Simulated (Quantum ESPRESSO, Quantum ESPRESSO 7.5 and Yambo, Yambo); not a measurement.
# Excitons of MgO (Periclase) on ever denser meshes

Aim: the absorption spectrum of MgO (Periclase) with electron-hole interaction, and what each part of the kernel does.

Method: PBE and many-body steps on it, plane waves, in Quantum ESPRESSO 7.5 and Yambo 5.3.0.

Report form: the programs' logs are mostly left out.

The database entry behind the starting cell differs from later determinations by our own check (about 0.1 % long), so it need not match the best structure at ambient conditions.

## Step 1: Starting point

The structure is cubic, space group Fm-3m (No. 225). Conventional cell: a = 4.217 Å, b = 4.217 Å, c = 4.217 Å, α = 90.00°, β = 90.00°, γ = 90.00°. Mg has 6 O at 2.11 Å nearest. O has 6 Mg at 2.11 Å nearest. Farther neighbours and most contacts between anions are not listed.

As a file:

```cif
data_structure
_symmetry_space_group_name_H-M 'Fm-3m'
_symmetry_Int_Tables_number 225
_cell_length_a 4.2170
_cell_length_b 4.2170
_cell_length_c 4.2170
_cell_angle_alpha 90.000
_cell_angle_beta 90.000
_cell_angle_gamma 90.000
_cell_volume 74.99
loop_
_atom_site_label
_atom_site_type_symbol
_atom_site_symmetry_multiplicity
_atom_site_Wyckoff_symbol
_atom_site_fract_x
_atom_site_fract_y
_atom_site_fract_z
_atom_site_occupancy
Mg1 Mg 4 a 0.00000 0.00000 0.00000 1
O1 O 4 b 0.50000 0.00000 0.00000 1
```

The cell and positions come from the Crystallography Open Database and are kept as given unless a step says otherwise.

## Step 2: Empty states on the mesh, 4×4×4 mesh, 50 bands

This step: Quantum ESPRESSO 7.5; DFT, PBE, plane waves, norm-conserving pseudopotentials.

The sums over transitions need many empty states on a uniform mesh; this step solves for them.

File pw.in:

```
&control
  calculation = 'nscf'
  prefix = 'x'
  outdir = 'o'
  pseudo_dir = 'pseudo'
/
&system
  ibrav = 0
  nat = 2
  ntyp = 2
  ecutwfc = 76.0
  nbnd = 50
  force_symmorphic = .true.
/
&electrons
  conv_thr = 1e-9
  electron_maxstep = 80
  diago_full_acc = .true.
  diago_thr_init = 5e-6
/
ATOMIC_SPECIES
  Mg 24.305 Mg.upf
  O 15.999 O.upf
CELL_PARAMETERS angstrom
  -0.0000000000 2.1085000000 2.1085000000
  2.1085000000 -0.0000000000 2.1085000000
  2.1085000000 2.1085000000 -0.0000000000
ATOMIC_POSITIONS crystal
  Mg 0.0000000000 0.0000000000 0.0000000000
  O 0.5000000000 0.5000000000 0.5000000000
K_POINTS automatic
  4 4 4 0 0 0
```

Launch:

```console
OMP_NUM_THREADS=1 mpirun -n 8 pw.x -nk 4 -in pw.in > pw.out
```

The job ended after 1.5 s (8 MPI ranks of AMD EPYC 7R43, shared host; peak memory 0.05 GiB; 9.3 s of CPU time).

Numbers from this step:

| Property | Result |
| --- | --- |
| gap | 4.733 eV |
| k of the valence top | 0, 0, 0 |
| k of the conduction bottom | 0, 0, 0 |
| least direct gap | 4.733 eV |
| k points computed | 8 |
| lowest point of the top converged band, above the valence top | 85.7357 eV |

On this mesh the gap is 4.733 eV.

The density comes from a self-consistent run that is not shown.

## Step 3: Conversion and set-up

This step: Yambo 5.3.0; conversion and set-up on PBE, plane waves, norm-conserving pseudopotentials.

The states are converted to the many-body program's format and the q mesh is built.

Launch:

```console
(cd o/x.save; p2y > p2y.log; mv SAVE ../..); yambo > setup.log
```

## Step 4: Screening and self-energy, 4×4×4 mesh, 50 bands, screening to 163.3 eV

Now the one-shot GW correction: screening in the RPA, then the self-energy of the levels asked for.

This step: G0W0 on PBE, plane waves, norm-conserving pseudopotentials.

File gw1.in:

```
HF_and_locXC
gw0
dyson
ppa
em1d
rim_cut
RandQpts= 1000000
RandGvec= 1 RL
EXXRLvcs= 76 Ry
VXCRLvcs= 304 Ry
Chimod= "HARTREE"
% BndsRnXp
 1 | 50 |
%
NGsBlkXp= 12 Ry
% LongDrXp
 1 | 1 | 1 |
%
% GbndRnge
 1 | 50 |
%
DysSolver= "n"
ExtendOut
PPAPntXp= 27.21138 eV
% QPkrange
 1 | 1 | 7 | 10 |
%
```

Launch:

```console
OMP_NUM_THREADS=1 mpirun -n 8 yambo -F gw1.in -J gw1 -C gw1 > gw1.log
```

This step gave:

```
G0W0 gap on the points computed              : 6.873 eV
starting gap on the mesh                     : 4.733 eV
k of the valence top                         : 0, 0, 0
k of the conduction bottom                   : 0, 0, 0
least direct G0W0 gap on the computed points : 6.873 eV
```

The gap on the mesh goes from 4.73 eV to 6.87 eV, a correction of +2.14 eV.

The gap opens by 2.140 eV; the next steps shift the empty bands rigidly by 2.140 eV.

## Step 5: Empty states on the mesh, 4×4×4 mesh, 16 bands

This step: Quantum ESPRESSO 7.5; DFT, PBE, plane waves, norm-conserving pseudopotentials.

Edit pw.in of step 2 so:

```diff
@@ -11,3 +11,3 @@
   ecutwfc = 76.0
-  nbnd = 50
+  nbnd = 16
   force_symmorphic = .true.
```

Launch:

```console
OMP_NUM_THREADS=1 mpirun -n 8 pw.x -nk 4 -in pw.in > pw.out
```

Run time: 1.2 s. Hardware: 8 MPI ranks; peak memory 0.05 GiB.

Numbers from this step:

```yaml
gap: 4.733 eV
k_of_the_valence_top: 0, 0, 0
k_of_the_conduction_bottom: 0, 0, 0
least_direct_gap: 4.733 eV
k_points_computed: 8
lowest_point_of_the_top_converged_band_above_the_valence_top: 24.25 eV
```

On this mesh the gap is 4.733 eV.

## Step 6: Conversion and set-up

This step: Yambo 5.3.0; conversion and set-up on PBE, plane waves, norm-conserving pseudopotentials.

Launch:

```console
(cd o/x.save; p2y > p2y.log; mv SAVE ../..); yambo > setup.log
```

## Step 7: Excitons

Optical absorption needs the electron-hole interaction, solved here in a basis of vertical transitions on the mesh.

This step: Bethe-Salpeter equation on PBE with a scissors shift, plane waves, norm-conserving pseudopotentials.

File bse3.in:

```
optics
bss
bse
em1s
dipoles
rim_cut
RandQpts= 1000000
RandGvec= 1 RL
Chimod= "HARTREE"
BSKmod= "SEX"
BSEmod= "resonant"
BSSmod= "d"
BSENGexx= 20 Ry
BSENGBlk= 4 Ry
% BSEQptR
 1 | 1 |
%
% BSEBands
 6 | 12 |
%
% BEnRange
 0 | 9 | eV
%
% BDmRange
 0.1 | 0.1 | eV
%
BEnSteps= 181
% BLongDir
 1 | 0 | 0 |
%
% BndsRnXs
 5 | 16 |
%
NGsBlkXs= 4 Ry
% LongDrXs
 1 | 1 | 1 |
%
% KfnQP_E
 2.14 | 1.0 | 1.0 |
%
WRbsWF
FFTGvecs= 34 Ry
```

Launch:

```console
OMP_NUM_THREADS=1 mpirun -n 8 yambo -F bse3.in -J bse3 -C bse3 > bse3.log
```

This step gave:

| Property | Result |
| --- | --- |
| transitions in the window | 768 |
| direct gap of the transition levels | 6.873 eV |
| lowest state | 5.788 eV |
| first strong exciton (over a fiftieth of the strongest listed) | 5.788 eV |
| binding of the lowest state below the direct gap | 1.085 eV |
| Coulomb term of one mesh cell | 1.214 eV |

The binding is 0.89 times the screened Coulomb term of one mesh cell (1.21 eV), so it is not shown settled.

The lowest state lies at 5.788 eV, 1.085 eV under the direct gap.

Lines within 3 meV are set at the lowest of them, and the highest group, which the list may cut short, is left out. Exciton lines, with heights relative to the strongest:

```csv
position (eV),lines merged,"strength, relative"
5.788,3,36
8.114,3,100
8.429,3,0.0
8.472,2,0.0
8.544,3,0.0
8.566,2,0.0
8.588,3,0.0
9.561,3,37
```

The ε₂ has structure finer than the step of the table below, so its rows give means over 0.25 eV, whole bins alone (the curve runs from 0 to 9 eV). Peaks (eV: height): BSE 5.800: 10.5, 8.100: 29.0; no electron-hole interaction 6.850: 4.77.

Field along x; broadening 0.1 eV; transition window only. Limits: finite bands, cutoff and mesh; coarse k mesh; exciton not shown settled in the k mesh. ε₂ against photon energy; means over each step:

| photon energy (eV) | BSE | no electron-hole interaction |
| --- | --- | --- |
| 0.25 | 0.0137 | 0.00780 |
| 0.50 | 0.0146 | 0.00817 |
| 0.75 | 0.0155 | 0.00857 |
| 1.00 | 0.0167 | 0.00902 |
| 1.25 | 0.0179 | 0.00949 |
| 1.50 | 0.0193 | 0.0100 |
| 1.75 | 0.0210 | 0.0106 |
| 2.00 | 0.0228 | 0.0112 |
| 2.25 | 0.0250 | 0.0119 |
| 2.50 | 0.0276 | 0.0127 |
| 2.75 | 0.0307 | 0.0136 |
| 3.00 | 0.0344 | 0.0146 |
| 3.25 | 0.0390 | 0.0157 |
| 3.50 | 0.0448 | 0.0171 |
| 3.75 | 0.0524 | 0.0186 |
| 4.00 | 0.0628 | 0.0204 |
| 4.25 | 0.0776 | 0.0226 |
| 4.50 | 0.101 | 0.0253 |
| 4.75 | 0.140 | 0.0288 |
| 5.00 | 0.219 | 0.0334 |
| 5.25 | 0.428 | 0.0397 |
| 5.50 | 1.43 | 0.0492 |
| 5.75 | 7.20 | 0.0645 |
| 6.00 | 2.59 | 0.0934 |
| 6.25 | 0.624 | 0.161 |
| 6.50 | 0.355 | 0.411 |
| 6.75 | 0.309 | 2.43 |
| 7.00 | 0.351 | 2.37 |
| 7.25 | 0.495 | 0.420 |
| 7.50 | 0.890 | 0.190 |
| 7.75 | 2.44 | 0.138 |
| 8.00 | 15.0 | 0.131 |
| 8.25 | 13.2 | 0.146 |
| 8.50 | 2.26 | 0.186 |
| 8.75 | 0.992 | 0.276 |

The program warns that the window of bands cuts a degenerate level, which breaks the symmetry of states and spectrum.

## Step 8: Triplet (no exchange term)

bse4.in, as its differences from bse3.in of step 7:

```diff
@@ -12,3 +12,3 @@
 BSSmod= "d"
-BSENGexx= 20 Ry
+BSENGexx= 1 RL
 BSENGBlk= 4 Ry
```

Launch:

```console
OMP_NUM_THREADS=1 mpirun -n 8 yambo -F bse4.in -J bse4,bse3_W -C bse4 > bse4.log
```

The lowest triplet lies at 5.706 eV; without spin-orbit coupling triplets are dark, so no spectrum is read.

The program warns that the window of bands cuts a degenerate level, which breaks the symmetry of states and spectrum.

## Step 9: Empty states on the mesh, 6×6×6 mesh, 16 bands

This step: Quantum ESPRESSO 7.5; DFT, PBE, plane waves, norm-conserving pseudopotentials.

Edit pw.in of step 5 so:

```diff
@@ -31,2 +31,2 @@
 K_POINTS automatic
-  4 4 4 0 0 0
+  6 6 6 0 0 0
```

Launch:

```console
OMP_NUM_THREADS=1 mpirun -n 8 pw.x -nk 4 -in pw.in > pw.out
```

It took 1.4 s on 8 MPI ranks; peak memory 0.05 GiB; 8.7 s of CPU time.

Numbers from this step:

```yaml
gap: 4.733 eV
k_of_the_valence_top: 0, 0, 0
k_of_the_conduction_bottom: 0, 0, 0
least_direct_gap: 4.733 eV
k_points_computed: 16
lowest_point_of_the_top_converged_band_above_the_valence_top: 24.25 eV
```

On this mesh the gap is 4.733 eV.

## Step 10: Conversion and set-up

This step: Yambo 5.3.0; conversion and set-up on PBE, plane waves, norm-conserving pseudopotentials.

Launch:

```console
(cd o/x.save; p2y > p2y.log; mv SAVE ../..); yambo > setup.log
```

## Step 11: k mesh (6×6×6)

This step: Bethe-Salpeter equation on PBE with a scissors shift, plane waves, norm-conserving pseudopotentials.

bse6.in, as its differences from bse4.in of step 8:

```diff
@@ -12,3 +12,3 @@
 BSSmod= "d"
-BSENGexx= 1 RL
+BSENGexx= 20 Ry
 BSENGBlk= 4 Ry
@@ -18,3 +18,3 @@
 % BSEBands
- 6 | 12 |
+ 6 | 9 |
 %
```

Launch:

```console
OMP_NUM_THREADS=1 mpirun -n 8 yambo -F bse6.in -J bse6 -C bse6 > bse6.log
```

This step gave:

| Property | Result |
| --- | --- |
| transitions in the window | 648 |
| direct gap of the transition levels | 6.873 eV |
| lowest state | 6.085 eV |
| first strong exciton (over a fiftieth of the strongest listed) | 6.085 eV |
| binding of the lowest state below the direct gap | 0.7877 eV |
| Coulomb term of one mesh cell | 0.8506 eV |

The binding is 0.93 times the screened Coulomb term of one mesh cell (0.85 eV), so it is not shown settled.

The lowest state lies at 6.085 eV, 0.788 eV under the direct gap.

The window of bands is narrower than in the first exciton run, so this row is not like for like with it.

## Step 12: Triplet (no exchange term)

bse7.in, as its differences from bse6.in of step 11:

```diff
@@ -12,3 +12,3 @@
 BSSmod= "d"
-BSENGexx= 20 Ry
+BSENGexx= 1 RL
 BSENGBlk= 4 Ry
```

Launch:

```console
OMP_NUM_THREADS=1 mpirun -n 8 yambo -F bse7.in -J bse7,bse6_W -C bse7 > bse7.log
```

The lowest triplet lies at 6.039 eV; without spin-orbit coupling triplets are dark, so no spectrum is read.

## Step 13: Empty states on the mesh, 8×8×8 mesh, 16 bands

This step: Quantum ESPRESSO 7.5; DFT, PBE, plane waves, norm-conserving pseudopotentials.

Edit pw.in of step 9 so:

```diff
@@ -31,2 +31,2 @@
 K_POINTS automatic
-  6 6 6 0 0 0
+  8 8 8 0 0 0
```

Launch:

```console
OMP_NUM_THREADS=1 mpirun -n 8 pw.x -nk 4 -in pw.in > pw.out
```

It took 1.4 s on 8 MPI ranks; peak memory 0.05 GiB.

Numbers from this step:

```
gap                                                           : 4.733 eV
k of the valence top                                          : 0, 0, 0
k of the conduction bottom                                    : 0, 0, 0
least direct gap                                              : 4.733 eV
k points computed                                             : 29
lowest point of the top converged band, above the valence top : 24.25 eV
```

On this mesh the gap is 4.733 eV.

## Step 14: Conversion and set-up

This step: Yambo 5.3.0; conversion and set-up on PBE, plane waves, norm-conserving pseudopotentials.

Launch:

```console
(cd o/x.save; p2y > p2y.log; mv SAVE ../..); yambo > setup.log
```

## Step 15: k mesh (8×8×8)

This step: Bethe-Salpeter equation on PBE with a scissors shift, plane waves, norm-conserving pseudopotentials.

bse9.in, as its differences from bse7.in of step 12:

```diff
@@ -12,3 +12,3 @@
 BSSmod= "d"
-BSENGexx= 1 RL
+BSENGexx= 20 Ry
 BSENGBlk= 4 Ry
@@ -18,3 +18,3 @@
 % BSEBands
- 6 | 9 |
+ 6 | 10 |
 %
```

Launch:

```console
OMP_NUM_THREADS=1 mpirun -n 8 yambo -F bse9.in -J bse9 -C bse9 > bse9.log
```

Numbers from this step:

```
transitions in the window                                      : 3072
direct gap of the transition levels                            : 6.873 eV
lowest state                                                   : 6.255 eV
first strong exciton (over a fiftieth of the strongest listed) : 6.255 eV
binding of the lowest state below the direct gap               : 0.6180 eV
Coulomb term of one mesh cell                                  : 0.6405 eV
```

The binding is 0.96 times the screened Coulomb term of one mesh cell (0.64 eV), so it is not shown settled.

The lowest state lies at 6.255 eV, 0.618 eV under the direct gap.

The window of bands is narrower than in the first exciton run, so this row is not like for like with it.

The program warns that the window of bands cuts a degenerate level, which breaks the symmetry of states and spectrum.

## Step 16: Triplet (no exchange term)

bse10.in, as its differences from bse9.in of step 15:

```diff
@@ -12,3 +12,3 @@
 BSSmod= "d"
-BSENGexx= 20 Ry
+BSENGexx= 1 RL
 BSENGBlk= 4 Ry
```

Launch:

```console
OMP_NUM_THREADS=1 mpirun -n 8 yambo -F bse10.in -J bse10,bse9_W -C bse10 > bse10.log
```

The lowest triplet lies at 6.214 eV; without spin-orbit coupling triplets are dark, so no spectrum is read.

The program warns that the window of bands cuts a degenerate level, which breaks the symmetry of states and spectrum.

## Step 17: Empty states on the mesh, 10×10×10 mesh, 16 bands

This step: Quantum ESPRESSO 7.5; DFT, PBE, plane waves, norm-conserving pseudopotentials.

Edit pw.in of step 13 so:

```diff
@@ -31,2 +31,2 @@
 K_POINTS automatic
-  8 8 8 0 0 0
+  10 10 10 0 0 0
```

Launch:

```console
OMP_NUM_THREADS=1 mpirun -n 8 pw.x -nk 4 -in pw.in > pw.out
```

Elapsed: 1.7 s, on 8 MPI ranks; peak memory 0.05 GiB; 11 s of CPU time.

Numbers from this step:

| Item | Value |
| --- | --- |
| gap | 4.733 eV |
| k of the valence top | 0, 0, 0 |
| k of the conduction bottom | 0, 0, 0 |
| least direct gap | 4.733 eV |
| k points computed | 47 |
| lowest point of the top converged band, above the valence top | 24.25 eV |

On this mesh the gap is 4.733 eV.

## Step 18: Conversion and set-up

This step: Yambo 5.3.0; conversion and set-up on PBE, plane waves, norm-conserving pseudopotentials.

Launch:

```console
(cd o/x.save; p2y > p2y.log; mv SAVE ../..); yambo > setup.log
```

## Step 19: k mesh (10×10×10)

This step: Bethe-Salpeter equation on PBE with a scissors shift, plane waves, norm-conserving pseudopotentials.

bse12.in, as its differences from bse10.in of step 16:

```diff
@@ -12,3 +12,3 @@
 BSSmod= "d"
-BSENGexx= 1 RL
+BSENGexx= 20 Ry
 BSENGBlk= 4 Ry
@@ -18,3 +18,3 @@
 % BSEBands
- 6 | 10 |
+ 6 | 9 |
 %
```

Launch:

```console
OMP_NUM_THREADS=1 mpirun -n 8 yambo -F bse12.in -J bse12 -C bse12 > bse12.log
```

This step gave:

```
transitions in the window                                      : 3000
direct gap of the transition levels                            : 6.873 eV
lowest state                                                   : 6.351 eV
first strong exciton (over a fiftieth of the strongest listed) : 6.351 eV
binding of the lowest state below the direct gap               : 0.5223 eV
Coulomb term of one mesh cell                                  : 0.5125 eV
```

The binding is 1.0 times the screened Coulomb term of one mesh cell (0.51 eV), so it is not shown settled.

The lowest state lies at 6.351 eV, 0.522 eV under the direct gap.

The ε₂ has structure finer than the step of the table below, so its rows give means over 0.25 eV, whole bins alone (the curve runs from 0 to 9 eV). Peaks (eV: height): BSE 6.350: 3.82, 6.850: 7.10, 7.850: 4.58, 8.350: 3.76; no electron-hole interaction 7.550: 1.58, 8.400: 1.34.

Field along x; broadening 0.1 eV; transition window only. Limits: finite bands, cutoff and mesh; exciton not shown settled in the k mesh. ε₂ against photon energy; means over each step:

| photon energy (eV) | BSE | no electron-hole interaction |
| --- | --- | --- |
| 0.25 | 0.00785 | 0.00478 |
| 0.50 | 0.00837 | 0.00502 |
| 0.75 | 0.00894 | 0.00528 |
| 1.00 | 0.00958 | 0.00556 |
| 1.25 | 0.0103 | 0.00587 |
| 1.50 | 0.0111 | 0.00620 |
| 1.75 | 0.0120 | 0.00657 |
| 2.00 | 0.0130 | 0.00697 |
| 2.25 | 0.0142 | 0.00741 |
| 2.50 | 0.0156 | 0.00789 |
| 2.75 | 0.0171 | 0.00843 |
| 3.00 | 0.0190 | 0.00903 |
| 3.25 | 0.0212 | 0.00971 |
| 3.50 | 0.0238 | 0.0105 |
| 3.75 | 0.0270 | 0.0113 |
| 4.00 | 0.0311 | 0.0123 |
| 4.25 | 0.0362 | 0.0135 |
| 4.50 | 0.0430 | 0.0149 |
| 4.75 | 0.0522 | 0.0165 |
| 5.00 | 0.0655 | 0.0185 |
| 5.25 | 0.0861 | 0.0209 |
| 5.50 | 0.122 | 0.0241 |
| 5.75 | 0.198 | 0.0283 |
| 6.00 | 0.448 | 0.0346 |
| 6.25 | 2.17 | 0.0451 |
| 6.50 | 2.05 | 0.0706 |
| 6.75 | 3.95 | 0.216 |
| 7.00 | 3.23 | 0.249 |
| 7.25 | 1.34 | 0.258 |
| 7.50 | 1.61 | 1.07 |
| 7.75 | 3.41 | 1.02 |
| 8.00 | 3.02 | 0.706 |
| 8.25 | 3.00 | 0.785 |
| 8.50 | 1.94 | 1.13 |
| 8.75 | 1.64 | 1.16 |

The window of bands is narrower than in the first exciton run, so this row is not like for like with it.

## Step 20: Triplet (no exchange term)

bse13.in, as its differences from bse12.in of step 19:

```diff
@@ -12,3 +12,3 @@
 BSSmod= "d"
-BSENGexx= 20 Ry
+BSENGexx= 1 RL
 BSENGBlk= 4 Ry
```

Launch:

```console
OMP_NUM_THREADS=1 mpirun -n 8 yambo -F bse13.in -J bse13,bse12_W -C bse13 > bse13.log
```

The lowest triplet lies at 6.308 eV; without spin-orbit coupling triplets are dark, so no spectrum is read.

## Step 21: Empty states on the mesh, 12×12×12 mesh, 16 bands

This step: Quantum ESPRESSO 7.5; DFT, PBE, plane waves, norm-conserving pseudopotentials.

Edit pw.in of step 17 so:

```diff
@@ -31,2 +31,2 @@
 K_POINTS automatic
-  10 10 10 0 0 0
+  12 12 12 0 0 0
```

Launch:

```console
OMP_NUM_THREADS=1 mpirun -n 8 pw.x -nk 4 -in pw.in > pw.out
```

Wall time 2 s (8 MPI ranks); peak memory 0.05 GiB.

Numbers from this step:

| Item | Value |
| --- | --- |
| gap | 4.733 eV |
| k of the valence top | 0, 0, 0 |
| k of the conduction bottom | 0, 0, 0 |
| least direct gap | 4.733 eV |
| k points computed | 72 |
| lowest point of the top converged band, above the valence top | 24.25 eV |

On this mesh the gap is 4.733 eV.

## Step 22: Conversion and set-up

This step: Yambo 5.3.0; conversion and set-up on PBE, plane waves, norm-conserving pseudopotentials.

Launch:

```console
(cd o/x.save; p2y > p2y.log; mv SAVE ../..); yambo > setup.log
```

## Step 23: k mesh (12×12×12)

This step: Bethe-Salpeter equation on PBE with a scissors shift, plane waves, norm-conserving pseudopotentials.

bse15.in, as its differences from bse13.in of step 20:

```diff
@@ -12,3 +12,3 @@
 BSSmod= "d"
-BSENGexx= 1 RL
+BSENGexx= 20 Ry
 BSENGBlk= 4 Ry
```

Launch:

```console
OMP_NUM_THREADS=1 mpirun -n 8 yambo -F bse15.in -J bse15 -C bse15 > bse15.log
```

This step gave:

```yaml
transitions_in_the_window: 5184
direct_gap_of_the_transition_levels: 6.873 eV
lowest_state: 6.408 eV
first_strong_exciton_over_a_fiftieth_of_the_strongest_listed: 6.408 eV
binding_of_the_lowest_state_below_the_direct_gap: 0.4654 eV
coulomb_term_of_one_mesh_cell: 0.4270 eV
```

The binding is 1.1 times the screened Coulomb term of one mesh cell (0.43 eV), so it is not shown settled.

The lowest state lies at 6.408 eV, 0.465 eV under the direct gap.

The window of bands is narrower than in the first exciton run, so this row is not like for like with it.

The program warns that the window of bands cuts a degenerate level, which breaks the symmetry of states and spectrum.

(Part 1 of 2 ends here.)

[Paths, hosts, dates, memory and timing lines, banners, echoed tables and standing remarks are left out of the program output.]

[Logs are printed without paths, hosts, clocks, repeated set-up lines and the standing remarks that a program may print on its own settings, such as how far it seeks lower states.]

[Runs of the session that timed out or met a known fault of the program may be left out.]

[Hosts, paths, dates, database ids (printed as entryN), source tags and the programs' standing remarks are cut or masked in the printed files.]
